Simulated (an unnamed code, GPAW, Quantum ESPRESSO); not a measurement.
# The valence band of CdS as photoemission sees it, part 5 of 8

Wanted: projected DOS of CdS, weighted into photoemission and X-ray emission spectra, at several levels of theory.

unnamed code, Quantum ESPRESSO 7.5 and GPAW 26.7.0; DFT, PBE, plane-wave PAW, default files, scalar-relativistic (the session's first sound run).

So far. Step 2 (Self-consistent run, DOS and bands): At this level the gap is 1.20 eV on the path. Step 4 (The same cell in Quantum ESPRESSO): At this level the gap is 1.16 eV on the k-mesh of the self-consistent run, which can miss the band edges.

The database entry behind the starting cell differs from later determinations by our own check (about 0.35 % long), so it need not match the best structure at ambient conditions.

## Step 6: Projected DOS and spectra

Level of this step: DFT, PBE, plane waves, ultrasoft GBRV pseudopotentials, scalar-relativistic (Quantum ESPRESSO).

projwfc.x splits the states by atom and shell, which the spectra need, since each shell has its own cross section.

Input file projwfc.in:

```
&projwfc
  prefix = 'pes'
  outdir = './tmp'
  filpdos = 'pes'
  ngauss = 0
  degauss = 0.00735
  DeltaE = 0.05
  Emin = -21.93
  Emax = 18.07
/
```

Started as:

```bash
OMP_NUM_THREADS=1 mpirun -n 4 projwfc.x -nk 4 -in projwfc.in > projwfc.out
```

What it wrote:

```text
[banner, memory and clock lines left out]
Program PROJWFC v.7.5 starts

          URL

     ./tmp/pes.save/

     IMPORTANT: XC functional enforced from input :
     Exchange-correlation= PBE
                           (   1   4   3   4   0   0   0)
     Any further DFT definition will be discarded
     Please, verify this is what you really want

     G-vector sticks info

     Check: negative core charge=   -0.000002

     negative rho (up, down):  4.431E-02 0.000E+00

     Gaussian broadening (read from input): ngauss,degauss=   0    0.007350

     Calling projwave ....

  Problem Sizes
  natomwfc =           26
  nbnd     =           30
  nkstot   =           76
  npwx     =         2916
  nkb      =           72

     Atomic states used for projection
     (read from pseudopotential files):

     state #   1: atom   1 (Cd ), wfc  1 (l=2 m= 1)
     state #   2: atom   1 (Cd ), wfc  1 (l=2 m= 2)
     state #   3: atom   1 (Cd ), wfc  1 (l=2 m= 3)
     state #   4: atom   1 (Cd ), wfc  1 (l=2 m= 4)
     state #   5: atom   1 (Cd ), wfc  1 (l=2 m= 5)
     state #   6: atom   1 (Cd ), wfc  2 (l=0 m= 1)
     state #   7: atom   1 (Cd ), wfc  3 (l=1 m= 1)
     state #   8: atom   1 (Cd ), wfc  3 (l=1 m= 2)
     state #   9: atom   1 (Cd ), wfc  3 (l=1 m= 3)
     state #  10: atom   2 (Cd ), wfc  1 (l=2 m= 1)
     state #  11: atom   2 (Cd ), wfc  1 (l=2 m= 2)
     state #  12: atom   2 (Cd ), wfc  1 (l=2 m= 3)
     state #  13: atom   2 (Cd ), wfc  1 (l=2 m= 4)
     state #  14: atom   2 (Cd ), wfc  1 (l=2 m= 5)
     state #  15: atom   2 (Cd ), wfc  2 (l=0 m= 1)
     state #  16: atom   2 (Cd ), wfc  3 (l=1 m= 1)
     state #  17: atom   2 (Cd ), wfc  3 (l=1 m= 2)
     state #  18: atom   2 (Cd ), wfc  3 (l=1 m= 3)
     state #  19: atom   3 (S  ), wfc  1 (l=0 m= 1)
     state #  20: atom   3 (S  ), wfc  2 (l=1 m= 1)
     state #  21: atom   3 (S  ), wfc  2 (l=1 m= 2)
     state #  22: atom   3 (S  ), wfc  2 (l=1 m= 3)
     state #  23: atom   4 (S  ), wfc  1 (l=0 m= 1)
     state #  24: atom   4 (S  ), wfc  2 (l=1 m= 1)
     state #  25: atom   4 (S  ), wfc  2 (l=1 m= 2)
     state #  26: atom   4 (S  ), wfc  2 (l=1 m= 3)

 k =   0.0000000000  0.0000000000  0.0000000000
==== e(   1) =    -6.85318 eV ====
     psi = 0.366*[#  19]+0.366*[#  23]+0.134*[#   6]+0.134*[#  15]
    |psi|^2 = 0.999
==== e(   2) =    -6.42050 eV ====
     psi = 0.365*[#  19]+0.365*[#  23]+0.063*[#   7]+0.063*[#  16]+0.040*[#   1]
          +0.040*[#  10]+0.029*[#   6]+0.029*[#  15]+0.002*[#  20]+0.002*[#  24]

    |psi|^2 = 0.999
==== e(   3) =    -2.19448 eV ====
     psi = 0.461*[#   1]+0.461*[#  10]+0.038*[#  20]+0.038*[#  24]
    |psi|^2 = 0.999
==== e(   4) =    -2.17237 eV ====
     psi = 0.161*[#   4]+0.161*[#   5]+0.161*[#  13]+0.161*[#  14]+0.069*[#   2]
          +0.069*[#   3]+0.069*[#  11]+0.069*[#  12]+0.020*[#  21]+0.020*[#  22]
          +0.020*[#  25]+0.020*[#  26]
    |psi|^2 = 0.999
==== e(   5) =    -2.17237 eV ====
     psi = 0.161*[#   4]+0.161*[#   5]+0.161*[#  13]+0.161*[#  14]+0.069*[#   2]
          +0.069*[#   3]+0.069*[#  11]+0.069*[#  12]+0.020*[#  21]+0.020*[#  22]
          +0.020*[#  25]+0.020*[#  26]
    |psi|^2 = 0.999
==== e(   6) =    -2.08655 eV ====
     psi = 0.217*[#   4]+0.217*[#   5]+0.217*[#  13]+0.217*[#  14]+0.016*[#   2]
          +0.016*[#   3]+0.016*[#  11]+0.016*[#  12]+0.015*[#  21]+0.015*[#  22]
          +0.015*[#  25]+0.015*[#  26]
    |psi|^2 = 0.998
==== e(   7) =    -2.08655 eV ====
     psi = 0.217*[#   4]+0.217*[#   5]+0.217*[#  13]+0.217*[#  14]+0.016*[#   2]
          +0.016*[#   3]+0.016*[#  11]+0.016*[#  12]+0.015*[#  21]+0.015*[#  22]
          +0.015*[#  25]+0.015*[#  26]
    |psi|^2 = 0.998
==== e(   8) =    -1.77221 eV ====
     psi = 0.174*[#   2]+0.174*[#   3]+0.174*[#  11]+0.174*[#  12]+0.075*[#   4]
          +0.075*[#   5]+0.075*[#  13]+0.075*[#  14]
    |psi|^2 = 0.997
==== e(   9) =    -1.77221 eV ====
     psi = 0.174*[#   2]+0.174*[#   3]+0.174*[#  11]+0.174*[#  12]+0.075*[#   4]
          +0.075*[#   5]+0.075*[#  13]+0.075*[#  14]
    |psi|^2 = 0.997
==== e(  10) =    -1.68219 eV ====
     psi = 0.232*[#   2]+0.232*[#   3]+0.232*[#  11]+0.232*[#  12]+0.017*[#   4]
          +0.017*[#   5]+0.017*[#  13]+0.017*[#  14]
    |psi|^2 = 0.998
==== e(  11) =    -1.68219 eV ====
     psi = 0.232*[#   2]+0.232*[#   3]+0.232*[#  11]+0.232*[#  12]+0.017*[#   4]
          +0.017*[#   5]+0.017*[#  13]+0.017*[#  14]
    |psi|^2 = 0.998
==== e(  12) =    -1.34890 eV ====
     psi = 0.456*[#   1]+0.456*[#  10]+0.024*[#  19]+0.024*[#  23]+0.015*[#   7]
          +0.015*[#  16]+0.003*[#   6]+0.003*[#  15]
    |psi|^2 = 0.999
==== e(  13) =     1.10931 eV ====
     psi = 0.298*[#  20]+0.298*[#  24]+0.120*[#   6]+0.120*[#  15]+0.080*[#   7]
          +0.080*[#  16]
    |psi|^2 = 0.997
==== e(  14) =     4.70007 eV ====
     psi = 0.208*[#  21]+0.208*[#  22]+0.208*[#  25]+0.208*[#  26]+0.026*[#   8]
          +0.026*[#   9]+0.026*[#  17]+0.026*[#  18]+0.015*[#   4]+0.015*[#   5]
          +0.015*[#  13]+0.015*[#  14]
    |psi|^2 = 0.999
==== e(  15) =     4.70007 eV ====
     psi = 0.208*[#  21]+0.208*[#  22]+0.208*[#  25]+0.208*[#  26]+0.026*[#   8]
          +0.026*[#   9]+0.026*[#  17]+0.026*[#  18]+0.015*[#   4]+0.015*[#   5]
          +0.015*[#  13]+0.015*[#  14]
    |psi|^2 = 0.999
==== e(  16) =     5.42338 eV ====
     psi = 0.447*[#  20]+0.447*[#  24]+0.039*[#   1]+0.039*[#  10]+0.013*[#   7]
          +0.013*[#  16]
    |psi|^2 = 0.998
[...]
psi = 0.225*[#  21]+0.225*[#  22]+0.225*[#  25]+0.225*[#  26]+0.013*[#   4]
          +0.013*[#   5]+0.013*[#  13]+0.013*[#  14]+0.007*[#   2]+0.007*[#   3]
          +0.007*[#  11]+0.007*[#  12]+0.005*[#   8]+0.005*[#   9]+0.005*[#  17]
          +0.005*[#  18]
[...]
psi = 0.225*[#  21]+0.225*[#  22]+0.225*[#  25]+0.225*[#  26]+0.013*[#   4]
          +0.013*[#   5]+0.013*[#  13]+0.013*[#  14]+0.007*[#   2]+0.007*[#   3]
          +0.007*[#  11]+0.007*[#  12]+0.005*[#   8]+0.005*[#   9]+0.005*[#  17]
          +0.005*[#  18]
[...]
psi = 0.362*[#   6]+0.362*[#  15]+0.130*[#  19]+0.130*[#  23]
[...]
+0.082*[#  23]+0.023*[#  20]+0.023*[#  24]+0.002*[#   1]+0.002*[#  10]

[...]
+0.004*[#  22]+0.004*[#  25]+0.004*[#  26]
[...]
+0.004*[#  22]+0.004*[#  25]+0.004*[#  26]
[...]
psi = 0.397*[#   7]+0.397*[#  16]+0.011*[#  20]+0.011*[#  24]
[...]
+0.021*[#  22]+0.021*[#  25]+0.021*[#  26]
[...]
+0.021*[#  22]+0.021*[#  25]+0.021*[#  26]
[...]
+0.006*[#  22]+0.006*[#  25]+0.006*[#  26]
[...]
psi = 0.007*[#   8]+0.007*[#   9]+0.007*[#  17]+0.007*[#  18]
[...]
psi = 0.007*[#   8]+0.007*[#   9]+0.007*[#  17]+0.007*[#  18]
[...]
psi = 0.003*[#   8]+0.003*[#   9]+0.003*[#  17]+0.003*[#  18]
[...]
k =   0.0000000000  0.0000000000  0.2053337292
[...]
+0.019*[#  25]+0.019*[#  26]
[...]
+0.019*[#  25]+0.019*[#  26]
[...]
+0.017*[#  25]+0.017*[#  26]
[...]
+0.017*[#  25]+0.017*[#  26]
[...]
+0.002*[#  12]
[...]
+0.002*[#  12]
[...]
+0.005*[#  12]
[...]
+0.005*[#  12]
[...]
psi = 0.009*[#   8]+0.009*[#   9]+0.009*[#  17]+0.009*[#  18]
[...]
psi = 0.009*[#   8]+0.009*[#   9]+0.009*[#  17]+0.009*[#  18]
[...]
+0.001*[#  23]
[...]
k =   0.0000000000  0.0000000000 -0.3080005937
[...]
+0.018*[#  25]+0.018*[#  26]
[...]
+0.018*[#  25]+0.018*[#  26]
[...]
+0.004*[#  12]
[...]
+0.004*[#  12]
[...]
psi = 0.008*[#   8]+0.008*[#   9]+0.008*[#  17]+0.008*[#  18]
[...]
psi = 0.008*[#   8]+0.008*[#   9]+0.008*[#  17]+0.008*[#  18]
[...]
k =   0.0000000000  0.0962250449  0.0000000000
[...]
+0.003*[#  17]+0.003*[#  18]+0.001*[#  20]+0.001*[#  24]
[...]
+0.015*[#  25]+0.015*[#  26]+0.013*[#   1]+0.013*[#  10]
[...]
+0.001*[#   8]+0.001*[#   9]+0.001*[#  17]+0.001*[#  18]
[...]
+0.002*[#  25]+0.002*[#  26]+0.001*[#   6]+0.001*[#  15]
[...]
+0.009*[#  17]+0.009*[#  18]+0.001*[#   1]+0.001*[#  10]
[...]
psi = 0.003*[#   8]+0.003*[#   9]+0.003*[#  17]+0.003*[#  18]
[...]
k =   0.0000000000  0.0962250449  0.1026668646
[...]
+0.003*[#  17]+0.003*[#  18]+0.001*[#  20]+0.001*[#  24]
[...]
+0.015*[#  25]+0.015*[#  26]+0.014*[#   1]+0.014*[#  10]
[...]
+0.002*[#  20]+0.002*[#  24]+0.001*[#   7]+0.001*[#  16]
[...]
+0.001*[#   2]+0.001*[#   3]+0.001*[#  11]+0.001*[#  12]
[...]
psi = 0.005*[#   8]+0.005*[#   9]+0.005*[#  17]+0.005*[#  18]
[...]
k =   0.0000000000  0.0962250449  0.2053337292
[...]
+0.002*[#   2]+0.002*[#   3]+0.002*[#  11]+0.002*[#  12]
[...]
psi = 0.008*[#   8]+0.008*[#   9]+0.008*[#  17]+0.008*[#  18]
[...]
k =   0.0000000000  0.0962250449 -0.3080005937
[...]
psi = 0.008*[#   8]+0.008*[#   9]+0.008*[#  17]+0.008*[#  18]
[...]
psi = 0.008*[#   8]+0.008*[#   9]+0.008*[#  17]+0.008*[#  18]
[...]
k =   0.0000000000  0.1924500897  0.0000000000
[...]
+0.002*[#   7]+0.002*[#  16]+0.001*[#  20]+0.001*[#  24]
[...]
+0.027*[#  17]+0.027*[#  18]+0.005*[#   7]+0.005*[#  16]
[...]
k =   0.0000000000  0.1924500897  0.1026668646
[...]
+0.003*[#  20]+0.003*[#  24]+0.003*[#   7]+0.003*[#  16]
[...]
psi = 0.003*[#   8]+0.003*[#   9]+0.003*[#  17]+0.003*[#  18]
[...]
k =   0.0000000000  0.1924500897  0.2053337292
[...]
+0.002*[#   2]+0.002*[#   3]+0.002*[#  11]+0.002*[#  12]
[...]
psi = 0.006*[#   8]+0.006*[#   9]+0.006*[#  17]+0.006*[#  18]
[...]
+0.001*[#  21]+0.001*[#  22]+0.001*[#  25]+0.001*[#  26]
[...]
psi = 0.003*[#   8]+0.003*[#   9]+0.003*[#  17]+0.003*[#  18]
[...]
k =   0.0000000000  0.1924500897 -0.3080005937
[...]
+0.003*[#  19]+0.003*[#  23]
[...]
+0.066*[#   5]+0.066*[#  13]+0.066*[#  14]
[...]
+0.018*[#  23]+0.001*[#   1]+0.001*[#  10]
[...]
+0.018*[#  23]+0.001*[#   1]+0.001*[#  10]
[...]
+0.021*[#  22]+0.021*[#  25]+0.021*[#  26]
[...]
+0.021*[#  22]+0.021*[#  25]+0.021*[#  26]
[...]
psi = 0.007*[#   8]+0.007*[#   9]+0.007*[#  17]+0.007*[#  18]
[...]
psi = 0.007*[#   8]+0.007*[#   9]+0.007*[#  17]+0.007*[#  18]
[...]
k =   0.0000000000  0.2886751346  0.0000000000
[...]
[... cut ...]
0.008*[#   2]+0.008*[#   3]
[...]
+0.008*[#  21]+0.008*[#  22]+0.008*[#  25]+0.008*[#  26]
[...]
+0.001*[#  21]+0.001*[#  22]+0.001*[#  25]+0.001*[#  26]
[...]
+0.002*[#  20]+0.002*[#  24]
[...]
+0.002*[#  13]+0.002*[#  14]
[...]
+0.003*[#   5]+0.003*[#  13]+0.003*[#  14]
[...]
k =   0.2500000000  0.4330127019 -0.3080005937
[...]
+0.002*[#  15]+0.001*[#  20]+0.001*[#  24]
[...]
+0.002*[#  15]+0.001*[#  20]+0.001*[#  24]
[...]
+0.001*[#  19]+0.001*[#  23]
[...]
+0.001*[#  19]+0.001*[#  23]
[...]
+0.003*[#  24]
[...]
+0.003*[#  24]
[...]
==== e(  23) =    12.16511 eV ====
     psi = 0.088*[#   7]+0.088*[#  16]+0.084*[#   8]+0.084*[#   9]+0.084*[#  17]
[...]
+0.010*[#  24]
    |psi|^2 = 0.785
==== e(  24) =    12.16511 eV ====
     psi = 0.088*[#   7]+0.088*[#  16]+0.084*[#   8]+0.084*[#   9]+0.084*[#  17]
[...]
+0.010*[#  24]
    |psi|^2 = 0.785
==== e(  25) =    13.71474 eV ====
     psi = 0.068*[#   8]+0.068*[#   9]+0.068*[#  17]+0.068*[#  18]+0.028*[#   7]
[...]
+0.003*[#  15]
    |psi|^2 = 0.411
==== e(  26) =    13.71474 eV ====
     psi = 0.068*[#   8]+0.068*[#   9]+0.068*[#  17]+0.068*[#  18]+0.028*[#   7]
          +0.028*[#  16]+0.020*[#  20]+0.020*[#  24]+0.009*[#  19]+0.009*[#  23]
          +0.004*[#  21]+0.004*[#  22]+0.004*[#  25]+0.004*[#  26]+0.003*[#   6]
          +0.003*[#  15]
    |psi|^2 = 0.411
==== e(  27) =    16.03223 eV ====
     psi = 0.055*[#   8]+0.055*[#   9]+0.055*[#  17]+0.055*[#  18]+0.051*[#   7]
          +0.051*[#  16]+0.021*[#  20]+0.021*[#  24]+0.011*[#   6]+0.011*[#  15]
          +0.006*[#  21]+0.006*[#  22]+0.006*[#  25]+0.006*[#  26]+0.002*[#  19]
          +0.002*[#  23]
    |psi|^2 = 0.415
==== e(  28) =    16.03223 eV ====
     psi = 0.055*[#   8]+0.055*[#   9]+0.055*[#  17]+0.055*[#  18]+0.051*[#   7]
          +0.051*[#  16]+0.021*[#  20]+0.021*[#  24]+0.011*[#   6]+0.011*[#  15]
          +0.006*[#  21]+0.006*[#  22]+0.006*[#  25]+0.006*[#  26]+0.002*[#  19]
          +0.002*[#  23]
    |psi|^2 = 0.415
==== e(  29) =    18.20595 eV ====
     psi = 0.009*[#   8]+0.009*[#   9]+0.009*[#  17]+0.009*[#  18]+0.006*[#   7]
          +0.006*[#  16]+0.003*[#  20]+0.003*[#  24]+0.002*[#   6]+0.002*[#  15]
          +0.002*[#  19]+0.002*[#  23]
    |psi|^2 = 0.068
==== e(  30) =    18.20595 eV ====
     psi = 0.009*[#   8]+0.009*[#   9]+0.009*[#  17]+0.009*[#  18]+0.006*[#   7]
          +0.006*[#  16]+0.003*[#  20]+0.003*[#  24]+0.002*[#   6]+0.002*[#  15]
          +0.002*[#  19]+0.002*[#  23]
    |psi|^2 = 0.068

 k =   0.2500000000  0.5292377467  0.0000000000
==== e(   1)
```

This step gave:

- gap from the DOS mesh: 1.164 eV
- share of occupied states in no projected shell: 0.0015 of the occupied states in the window

The DOS has structure finer than the step of the table below, so its rows give means over 1 eV, whole bins alone (the curve runs from -12.6 to 10.7 eV). Peaks (eV: height): total -11.8: 11.8, -7.5: 33.0, -7.2: 33.8, -1.2: 6.18; Cd 4d -7.5: 30.8, -7.2: 33.2; S 3p -7.5: 1.92, -3.9: 3.13, -1.9: 2.94, -1.2: 4.81; S 3s -11.8: 8.48; Cd 5p -11.8: 2.00, 5.4: 2.67, 6.9: 3.73, 8.0: 1.96.

Table of DOS by E, zero at the valence-band maximum; means over each step; values in states/eV/cell:

```
E (eV)    total    Cd 4d     S 3p     S 3s    Cd 5p    Cd 5s
   -12     4.00    0.297  0.00504     2.86    0.631    0.203
   -11   7.5e-4   7.5e-5        0   5.4e-4   1.3e-4   5.8e-6
   -10        0        0        0        0        0        0
    -9        0        0        0        0        0        0
    -8     4.27     3.98    0.271  0.00129  0.00845  0.00827
    -7     15.7     15.0    0.363    0.156    0.125   0.0629
    -6   0.0344   0.0306   1.6e-4  0.00238  0.00106   1.1e-4
    -5   2.9e-4        0   1.8e-4        0   4.7e-5   7.1e-5
    -4     2.34   0.0886     1.39   0.0285    0.154    0.678
    -3     1.60    0.101    0.954   0.0617    0.208    0.278
    -2     3.02    0.150     2.11   0.0391    0.597    0.130
    -1     4.40    0.258     3.48   0.0187    0.578   0.0512
     0    0.629   0.0456    0.542   9.3e-4   0.0370  0.00195
     1  0.00402        0   2.7e-4   9.6e-4   8.4e-5  0.00264
     2    0.114   6.9e-4   0.0234   0.0214   0.0120   0.0549
     3    0.908  0.00285    0.144    0.145    0.228    0.356
     4     2.36  0.00974    0.391    0.260    0.613    0.931
     5     1.99   0.0127    0.411   0.0704    0.767    0.474
     6     2.59   0.0144    0.446   0.0904     1.34    0.364
     7     3.49   0.0122    0.418   0.0636     2.13    0.106
     8     2.98  0.00955    0.409   0.0386     1.44   0.0857
     9     1.80  0.00365    0.138   0.0353    0.737   0.0238
    10     2.54  0.00463    0.140   0.0232    0.670   0.0282
```

(Part 5 of 8 ends here.)

[Logs are printed without paths, hosts, clocks, repeated set-up lines and the standing remarks that a program may print on its own settings, such as how far it seeks lower states.]

[Hosts, paths, dates, database ids (printed as entryN), source tags and the programs' standing remarks are cut or masked in the printed files.]

[Maps of the electrostatic potential energy from the unnamed code leave out the sawtooth potential of an applied field or a dipole correction, so their vacuum need not be flat; work functions include it.]

[Peak lists hold at most the 14 tallest peaks of each spectrum; further lines can be left out.]
